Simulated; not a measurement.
# Band gap of TeMoS (2H monolayer (Janus)) from density functionals to GW

Aim: the gap of TeMoS (2H monolayer (Janus)) at several levels of theory on one structure, with the time that each takes.

Program: an electronic-structure code. Level of theory: density functionals, hybrids and G0W0, plane waves, PAW. Results are calculated unless marked as measured.

### Step 1. The starting structure

The cell holds 3 atoms: 1 Mo, 1 S and 1 Te. Cell: a = 3.367 Å, b = 3.367 Å, c = 30.000 Å, α = 90.0°, β = 90.0°, γ = 120.0°. Vacuum lies along c.

The structure was relaxed with PBE. The runs that relaxed it are not among those shown. Spin-orbit coupling is left out unless a step names it. The default PAW set here is soft_2. Its files were made with PBE. The Coulomb interaction is cut off across the vacuum.

### Step 2. PBE on the 6×6×1 mesh

The cheap functional maps the bands first; the places of the edges decide which points the dearer methods must see.

This step: DFT, PBE, plane waves, PAW.

Contents of input.yaml:

```yaml
crystal:
  lattice:
    - [3.3671754282, 0.0, 0.0]
    - [-1.6835877141, 2.9160594598, 0.0]
    - [0.0, 0.0, 30.0]
  atoms:
    - { symbol: Mo, position: [0.3333333333, 0.6666666667, 0.5072013274] }
    - { symbol: S, position: [0.6666666667, 0.3333333333, 0.5562519844] }
    - { symbol: Te, position: [0.6666666667, 0.3333333333, 0.4437480156] }
  periodic: [true, true, false]
kpoints:
  mp_grid: { grid: [6, 6, 1] }
  band_path:
    path:
      - [0, 0, 0]
      - [0.5, 0, 0]
      - [0.3333333333333, 0.3333333333333, 0]
      - [0, 0, 0]
    npoints: 10
hamiltonian:
  xc: pbe
scf:
  occupations: { method: fermi_dirac, width: 0.02 }
  n_extra_bands: 5
output:
  eigenvalues: true
  write_density: true
  write_potential: true
  elf: true
  volumetric_format: npy
```

On the command line:

```console
> dft run input.yaml --threads 3 --pin off --max-ram 92160MiB --backend cuda --events-out ev --progress --plain --runs-dir out --devices 1 --max-vram 13GiB
```

Numbers of over 12 decimals in the logs are rounded to 6 here.

The log of the run:

```text
scf.n_extra_bands = 5 over 18 filled bands (N_el = 36.0): the run solves 23 bands
GPUs: using 1 of 1 available (devices: 1).
Engine: dft, x86_64-unknown-linux-gnu
Pseudopotentials: kind: paw
Pseudopotential: Mo, paw, valence charge 14, recommended cutoff 420 eV (normal), Mo.paw
Pseudopotential: S, paw, valence charge 6, recommended cutoff 420 eV (normal), S.paw
Pseudopotential: Te, paw, valence charge 16, recommended cutoff 420 eV (normal), Te.paw
Functional definition: PBE
  parameter kappa = 0.804
  parameter beta = 0.066725
  exchange = pbe_x(kappa = kappa, mu = beta*pi^2/3)
  correlation = pbe_c(beta = beta)
device memory: the entry about to start is reckoned to put 3.7 GiB on a device that reports 27.6 GiB free (of which the cap on the GPU budget leaves the run 13.0 GiB)
GPU FFT provider: cuFFT
GPU libraries: cuBLAS 13.8.2, cuFFT 12.4.0, cuSOLVER 12.3.4
Crystal: 3 atoms, lattice volume = 294.567 Å³
Basis set: ecut = 420 eV, 5825 PW (Γ)
Bands: 23, of which v1, the nominal top of the filled ones, is band 18 counted from 1 (17 counted from 0)
Symmetry: 6 space group operations
Space group: P3m1 (ITA 156), of the structure as read, at distance tolerance 6.7e-5 Å
k-points: 7 of 36 (time reversal used)
Non-local potential: Mo, projectors of the file, l = 0: 3, l = 1: 2, l = 2: 2, l = 3: 1
Non-local potential: S, projectors of the file, l = 0: 2, l = 1: 2, l = 2: 2
Non-local potential: Te, projectors of the file, l = 0: 2, l = 1: 2, l = 2: 2, l = 3: 2
PAW form: soft (Blöchl's): semilocal exchange-correlation on the pseudo side does not see the compensation charge
PAW one-centre angular grid: Mo, 590 points (default); XC on 64 Gauss nodes
PAW one-centre angular grid: S, 110 points (default); XC on 64 Gauss nodes
PAW one-centre angular grid: Te, 590 points (default); XC on 64 Gauss nodes
Initial density: superposition of atomic densities (neutral atoms: chi_scale 0, normalization atom), corrected by the library's trained network
Initial wavefunctions: pseudopotential atomic-orbital guess
GPU buffer pool allocated for 124416 grid points (all kernels)
GPU transforms: local potential and band sums: pruned to the plane-wave sphere, on 24×24×216
Functional: x = pbe(κ = 0.804, μ = 0.219515), c = pbe(β = 0.066725)
SCF iter   1: F=—  HF=-12839.562448 eV  |F-HF|=—  |Δ(HF+E_count)|=         —  Δρ=2.62e-3  dr2=2.61e-2  ethr=1.77e-3  ⟨swp⟩=16.1  Hψ=1418  notcnv=0
preconditioner: auto → Resta (q_TF=auto, 1.922 Å⁻¹)  ε∞=2.4  [insulator: Δε(μ)=0.997 eV  Ē_g=7.842 eV  σ=0.020 eV  W_gap=1.00  n_scr=18 (ndim 8)  ℏωp=9.2 eV  f_vac=0.755  D(μ)=0.00/eV (n_scr^D=0)  ε∞_Penn≈2.4  vacuum switching on, ρ_ref=4.5e-3 e/Å³]
SCF iter   2: F=—  HF=-12839.571201 eV  |F-HF|=—  |Δ(HF+E_count)|=   8.75e-3  Δρ=1.80e-3  dr2=6.95e-2  ethr=7.24e-5  ⟨swp⟩=4.3  Hψ=411  notcnv=0  defer=6
SCF iter   3: F=—  HF=-12839.567521 eV  |F-HF|=—  |Δ(HF+E_count)|=   3.68e-3  Δρ=1.13e-3  dr2=9.11e-3  ethr=7.24e-5  ⟨swp⟩=3.6  Hψ=256  notcnv=0  defer=6
SCF iter   4: F=—  HF=-12839.568426 eV  |F-HF|=—  |Δ(HF+E_count)|=   9.05e-4  Δρ=4.21e-4  dr2=1.10e-3  ethr=2.53e-5  ⟨swp⟩=2.3  Hψ=214  notcnv=0  defer=6
SCF iter   5: F=—  HF=-12839.568631 eV  |F-HF|=—  |Δ(HF+E_count)|=   2.05e-4  Δρ=1.85e-4  dr2=1.28e-4  ethr=3.07e-6  ⟨swp⟩=3.1  Hψ=256  notcnv=0  defer=6
SCF iter   6: F=—  HF=-12839.568554 eV  |F-HF|=—  |Δ(HF+E_count)|=   7.67e-5  Δρ=5.01e-5  dr2=6.40e-6  ethr=3.56e-7  ⟨swp⟩=3.7  Hψ=336  notcnv=0  defer=6
SCF iter   7: F=—  HF=-12839.568851 eV  |F-HF|=—  |Δ(HF+E_count)|=   2.97e-4  Δρ=1.15e-5  dr2=3.16e-7  ethr=1.78e-8  ⟨swp⟩=3.6  Hψ=356  notcnv=0  defer=6
SCF iter   8: F=-12839.568852 eV  HF=-12839.568851 eV  |F-HF|=2.35e-7  |Δ(HF+E_count)|=   8.30e-7  Δρ=4.32e-6  dr2=4.87e-8  ethr=2.78e-10  ⟨swp⟩=14.7  Hψ=695  notcnv=0
SCF 1 converged in 8 iterations: F = -12839.568852 eV  dr2 = 4.87e-8
[...]
device memory: the entry about to start is reckoned to put 2.2 GiB on a device that reports 26.0 GiB free (of which the cap on the GPU budget leaves the run 13.0 GiB)
NSCF: frozen V_eff on 31 k-points, pencils in batches of 32, up to order 104
WARN: The output density's exchange-correlation potential varies sharply where the density is thin. Do not read a vacuum level from v_tot or v_xc, or from such a field of the output density. On a cell that repeats whose density bears no net charge and no dipole along the vacuum's axis use v_es (v_loc + v_h of the components); under efield.dipole_correction with no amplitude use v_es + v_field, which holds any externa [...]
SCF converged after 8 iterations
Free energy (F): -12839.568852 eV
Harris-Foulkes:  -12839.568851 eV  (|F-HF|=2.35e-7)
Internal energy: -12839.568852 eV  (E = F + TS)
E sigma→0 (E₀):  -12839.568852 eV
Fermi energy:    -4.619028 eV
--- Per-component energies (eV) ---
  E_band       = -974.186423
  E_kinetic    = 728.695753
  E_local      = -73001.199293  (includes V_loc(G=0)·N_el)
  E_nonlocal   = -138.679098
  E_hartree    = 36193.437296
  E_xc         = -404.999439
  E_vxc        = -420.761292  (∫ρ·V_xc dr)
  E_paw        = -8464.142084  (= ΣΔE_a)
  E_vpaw       = -529.115181  (= ΣTr[D̂ρ^β])
  E_aug_tail   = -0.000132  (compensation charges beyond the density's cutoff)
  E_ewald      = 32247.318145
  E_smearing   = -0.000000  (= −TS)
  E_closure    = -0.000000  (closes the sum)
  Σ components = -12839.568852   (vs F -12839.568852, Δ=0.00e0)
--- Band table (eV; the first three rows and the last of 7) ---
  k-point 0: bands = [... 14 lower, -7.6488, -6.1736, -6.1736, -5.1118, -2.6677 (-2.6677°), -2.6677 (-2.6677°), -1.6363, -1.6363, ... 1 higher]
  k-point 1: bands = [... 14 lower, -7.6481, -6.6582, -6.3892, -5.3687, -3.3032, -2.7959, -2.7011, -1.8571, ... 1 higher]
  k-point 2: bands = [... 14 lower, -8.0101, -7.1366, -6.1221, -6.0631, -3.7975, -3.3845, -2.2432, -1.5469, ... 1 higher]
  k-point 6: bands = [... 14 lower, -8.6000, -8.2791, -7.2278, -5.5128, -4.1123, -3.0355, -2.3794, -1.0898, ... 1 higher]
  ° read free of the cell's end (the report's vacuum.weakly_bound_levels)
```

It took 10 s on 1 × NVIDIA H100 80GB HBM3 (shared by 6 runs) with 3 threads of AMD EPYC 7R13 (Zen 3), shared host; peak memory 1 GiB; 11 s of CPU time.

Reading the cycles: dr2 is the Hartree energy of the density residual (eV), the measure of convergence; HF is the Harris–Foulkes estimate of the energy, which meets the free energy F at convergence.

This step gave:

| Item | Value |
| --- | --- |
| filled bands | 18 |
| gap | 0.9996 eV |
| valence top at | Γ |
| conduction bottom at | K |
| least direct gap | 1.401 eV |
| cell height | 30.00 Å |
| thickness between outer atoms | 3.375 Å |
| ionisation potential (top face) | 5.848 eV |
| electron affinity (top face) | 4.848 eV |

The gap is indirect, with the least direct gap 0.40 eV higher.

### Step 3. PBE+SOC on the 9×9×1 mesh

Spin-orbit coupling can split or shift the edges; a non-collinear run measures by how much.

This step: DFT, PBE with spin-orbit coupling, plane waves, PAW.

Edit input.yaml of step 2 so:

```diff
@@ -11,3 +11,3 @@
 kpoints:
-  mp_grid: { grid: [6, 6, 1] }
+  mp_grid: { grid: [9, 9, 1] }
   band_path:
@@ -23,3 +23,6 @@
   occupations: { method: fermi_dirac, width: 0.02 }
-  n_extra_bands: 5
+  n_extra_bands: 10
+magnetization:
+  noncollinear: true
+  spin_orbit: true
 output:
```

The log of the run:

```text
[...]
GPUs: using 1 of 1 available (devices: 1).
[...]
non-collinear run that drives no moment, with spin-orbit: no starting moment large enough to seed its density (crystal.atoms[].spin), no starting occupations that ask for one, no magnetisation constraint and no magnetic field, so the semilocal B_xc is pinned to zero
[...]
GPU FFT provider: cuFFT
GPU libraries: cuBLAS 13.8.2, cuFFT 12.4.0, cuSOLVER 12.3.4
Crystal: 3 atoms, lattice volume = 294.567 Å³
Basis set: ecut = 420 eV, 5825 PW (Γ)
Bands: 46, of which v1, the nominal top of the filled ones, is band 36 counted from 1 (35 counted from 0)
Symmetry: 6 space group operations + 6 with time reversal
[...]
k-points: 12 of 81 (time reversal used)
Projection manifold: j_resolved (fully-relativistic pseudo-atomic orbitals)
[...]
GPU buffer pool allocated for 124416 grid points (all kernels)
[...]
Absolute magnetization: 0.0000 μB (∫|m|)
  site 0: m = (+0.0000, +0.0000, +0.0000) μB, |m| = 0.0000 μB  (R = 1.01 Å)
  site 1: m = (+0.0000, +0.0000, +0.0000) μB, |m| = 0.0000 μB  (R = 1.01 Å)
  site 2: m = (+0.0000, +0.0000, +0.0000) μB, |m| = 0.0000 μB  (R = 1.12 Å)
Free energy (F): -12843.452353 eV
[...]
Internal energy: -12843.452353 eV  (E = F + TS)
E sigma→0 (E₀):  -12843.452353 eV
Fermi energy:    -4.610999 eV
[...]
--- Band table (eV; the first three rows and the last of 12) ---
  k-point 0: bands = [... 32 lower, -6.0954, -6.0954, -5.1010, -5.1010, -2.6916 (-2.6916°), -2.6916 (-2.6916°), -2.6413 (-2.6413°), -2.6413 (-2.6413°), ... 6 higher]
  k-point 1: bands = [... 32 lower, -6.2685, -6.2352, -5.2026, -5.1660, -2.9284, -2.8545, -2.6628, -2.6476, ... 6 higher]
  k-point 2: bands = [... 32 lower, -6.3797, -6.3234, -5.6508, -5.6184, -3.7072, -3.6957, -2.9387, -2.9279, ... 6 higher]
  k-point 11: bands = [... 32 lower, -7.2292, -7.2122, -5.5959, -5.4081, -4.1188, -4.0921, -3.0273, -3.0231, ... 6 higher]
  ° read free of the cell's end (the report's vacuum.weakly_bound_levels)
[key lines of the parts left out:]
SCF converged after 11 iterations
Magnetization: |M| = 0.0000 μB,  M = (+0.0000, +0.0000, +0.0000) μB
```

Wall time 18 s (1 × NVIDIA H100 80GB HBM3 (shared by 6 runs) with 3 threads); peak memory 1.4 GiB; 33 s of CPU time.

Numbers from this step:

```yaml
filled_bands: 36
gap: 0.9814 eV
valence_top_at: k = (0.050, 0.000, 0.000)
conduction_bottom_at: K
least_direct_gap: 1.289 eV
cell_height: 30.00 Å
thickness_between_outer_atoms: 3.375 Å
ionisation_potential_top_face: 5.843 eV
electron_affinity_top_face: 4.861 eV
```

The gap stands −0.02 eV against PBE.

### Step 4. HSE06 on the 6×6×1 mesh

HSE06 mixes in a quarter of exact exchange at short range. Exchange couples all pairs of k points, which makes a full band path dear, so levels are read on the mesh and at chosen points.

This step: DFT, HSE06, plane waves, PAW.

Contents of input.yaml:

```yaml
crystal:
  lattice:
    - [3.3671754282, 0.0, 0.0]
    - [-1.6835877141, 2.9160594598, 0.0]
    - [0.0, 0.0, 30.0]
  atoms:
    - { symbol: Mo, position: [0.3333333333, 0.6666666667, 0.5072013274] }
    - { symbol: S, position: [0.6666666667, 0.3333333333, 0.5562519844] }
    - { symbol: Te, position: [0.6666666667, 0.3333333333, 0.4437480156] }
  periodic: [true, true, false]
kpoints:
  mp_grid: { grid: [6, 6, 1] }
  band_path:
    path: [[0.0, 0.0, 0.0], [0.5, 0.0, 0.0], [0.3333333333, 0.3333333333, 0.0]]
    npoints: 1
hamiltonian:
  xc: hse06
scf:
  occupations: { method: fixed }
  n_extra_bands: 5
  convergence: { dr2_threshold: 1.0e-10 }
output:
  eigenvalues: true
```

The log of the run:

```text
[...]
GPUs: using 1 of 1 available (devices: 1).
[...]
davidson cushion auto → on  (no smearing: the cushion is to keep the highest requested band from converging to the state above it; pin scf.eigensolver.cushion to override)
[...]
GPU FFT provider: cuFFT
GPU libraries: cuBLAS 13.8.2, cuFFT 12.4.0, cuSOLVER 12.3.4
Crystal: 3 atoms, lattice volume = 294.567 Å³
Basis set: ecut = 420 eV, 5825 PW (Γ)
[...]
k-point 0: bands = [... 14 lower, -8.3694, -6.6918, -6.6918, -5.5168, -2.3809, -2.3809, -1.3472, -1.3472, ... 1 higher]
  k-point 1: bands = [... 14 lower, -8.3938, -7.2335, -6.9445, -5.8317, -3.1361, -2.5058, -2.4612, -1.5396, ... 1 higher]
  k-point 2: bands = [... 14 lower, -8.7908, -7.8052, -6.6670, -6.6045, -3.6682, -3.2314, -1.9047, -1.1456, ... 1 higher]
  k-point 6: bands = [... 14 lower, -9.4852, -9.0950, -7.9502, -5.8941, -4.0573, -2.8294, -2.0769, -0.5925, ... 1 higher]
  the weakly bound empty levels are not read free of the cell's end (exact_exchange)
[key lines of the parts left out:]
Free energy (F): -12846.438320 eV
Fermi energy:    -5.516759 eV
```

It took 39 s on 1 × NVIDIA H100 80GB HBM3 (shared by 6 runs) with 3 threads; peak memory 1.6 GiB; 33 s of CPU time.

This step gave:

| Property | Result |
| --- | --- |
| gap | 1.459 eV |
| valence top at | Γ |
| conduction bottom at | K |
| least direct gap | 1.837 eV |
| ionisation potential (top face) | 6.315 eV |
| electron affinity (top face) | 4.855 eV |

The gap stands +0.46 eV against PBE.

### Step 5. PBE0 on the 6×6×1 mesh

PBE0 differs from HSE06 by long-range exchange, so the pair shows what that tail is worth.

This step: DFT, PBE0, plane waves, PAW.

Edit input.yaml of step 4 so:

```diff
@@ -16,3 +16,3 @@
 hamiltonian:
-  xc: hse06
+  xc: pbe0
 scf:
@@ -20,3 +20,2 @@
   n_extra_bands: 5
-  convergence: { dr2_threshold: 1.0e-10 }
 output:
```

The log of the run:

```text
[...]
GPUs: using 1 of 1 available (devices: 1).
[...]
GPU FFT provider: cuFFT
GPU libraries: cuBLAS 13.8.2, cuFFT 12.4.0, cuSOLVER 12.3.4
Crystal: 3 atoms, lattice volume = 294.567 Å³
Basis set: ecut = 420 eV, 5825 PW (Γ)
Bands: 23, of which v1, the nominal top of the filled ones, is band 18 counted from 1 (17 counted from 0)
Symmetry: 6 space group operations
[...]
k-points: 7 of 36 (time reversal used)
[...]
k-point 0: bands = [... 14 lower, -8.7679, -7.0518, -7.0518, -5.8694, -2.0288, -2.0288, -1.0735, -0.9741, ... 1 higher]
  k-point 1: bands = [... 14 lower, -8.7913, -7.5933, -7.3114, -6.1891, -2.7945, -2.1519, -2.1054, -1.1704, ... 1 higher]
  k-point 2: bands = [... 14 lower, -9.1787, -8.1845, -7.0255, -6.9786, -3.3188, -2.8901, -1.5386, -0.7707, ... 1 higher]
  k-point 6: bands = [... 14 lower, -9.8838, -9.4871, -8.3310, -6.2346, -3.7373, -2.4811, -1.6980, -0.2066, ... 1 higher]
  the weakly bound empty levels are not read free of the cell's end (exact_exchange)
[key lines of the parts left out:]
Free energy (F): -12845.374385 eV
Fermi energy:    -5.869445 eV
```

The job ended after 35 s (1 × NVIDIA H100 80GB HBM3 (shared by 6 runs) with 3 threads; peak memory 1.6 GiB).

Numbers from this step:

* gap: 2.132 eV
* valence top at: Γ
* conduction bottom at: K
* least direct gap: 2.497 eV
* ionisation potential (top face): 6.677 eV
* electron affinity (top face): 4.544 eV

The gap stands +1.13 eV against PBE.

(Continued in part 2 of 2.)

[Paths, hosts, dates, memory and timing lines, banners, echoed tables and standing remarks are left out of the program output.]

[Logs are printed without paths, hosts, clocks, repeated set-up lines and the standing remarks that a program may print on its own settings, such as how far it seeks lower states.]

[Runs of the session that timed out or met a known fault of the program may be left out.]

[Cells called generated may have been cut or substituted from an entry of the Crystallography Open Database or the Materials Project.]

[Hosts, paths, dates, database ids (printed as entryN), source tags and the programs' standing remarks are cut or masked in the printed files.]
